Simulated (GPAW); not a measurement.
Records of electronic-structure calculations.

**Angle-resolved view of the (110) face of zinc-blende AlAs (10-atom slab)**

The cell holds 10 atoms: 5 As and 5 Al. Its edges and angles: a = 4.003 Å, b = 5.661 Å, c = 22.306 Å, α = 90.0°, β = 90.0°, γ = 90.0°. It derives from AlAs. How the cell was made: stoichiometric; both faces alike; atomic planes: 5.; then relaxed. Regions: L1, 2 atoms (1 Al and 1 As); L2, 2 atoms (1 Al and 1 As); L3, 2 atoms (1 Al and 1 As); rest, 4 atoms (2 Al and 2 As). Vacuum lies along c.

```xyz
10
Lattice="4.0029 0.0000 0.0000 0.0000 5.6610 0.0000 0.0000 0.0000 22.3059" Properties=species:S:1:pos:R:3
As    2.0015    1.5844   15.4012
Al    0.0000    0.4188   14.6785
Al    2.0015    2.7738   13.2404
As    0.0000    4.2045   13.1478
Al    0.0000    0.0000   11.1529
As    2.0015    1.4152   11.1529
Al    2.0015    2.7738    9.0655
As    0.0000    4.2045    9.1580
Al    0.0000    0.4188    7.6274
As    2.0015    1.5844    6.9047
```

```yaml
method: DFT, PBEsol, PAW datasets of GPAW, plane waves, scalar-relativistic
program: GPAW 26.7.0
settings_of_one_run: cutoff 420 eV, 8×6×1 k-mesh, Fermi-Dirac occupations, smearing width 0.02 eV, gpaw pw, DOS method Gaussian, spectral half width 0.1 eV, supercell matrix ([1, 0, 0], [0, 1, 0], [0, 0, 1]), primitive lattice ([4.002931, 0.0, 0.0], [0.0, 5.661, 0.0], [0.0, 0.0, 22.305863]) Å, weights of the smooth orbitals' Fourier coefficients, renormalised
cost: 2 runs, 12 min in all on 4 MPI ranks of Arm Neoverse V2, shared host (the runs of this entry)
notes: The affinity uses the Kohn–Sham gap, which is too small, so the true affinity is lower and the true ionisation potential usually higher.
ionisation_potential: 5.37 eV
electron_affinity_kohn_sham: 4.68 eV
states_held_at_the_top: -0.91 eV at X (48 % on each face)
```

The valence top of the (110) face of zinc-blende AlAs (10-atom slab) lies 5.37 eV below the vacuum and the lowest empty level 4.68 eV. The gap on the path is indirect, from Γ to X.

[Logs are printed without paths, hosts, clocks, repeated set-up lines and the standing remarks that a program may print on its own settings, such as how far it seeks lower states.]

[Hosts, paths, dates, database ids (printed as entryN), source tags and the programs' standing remarks are cut or masked in the printed files.]

[Maps of the electrostatic potential energy from the unnamed code leave out the sawtooth potential of an applied field or a dipole correction, so their vacuum need not be flat; work functions include it.]
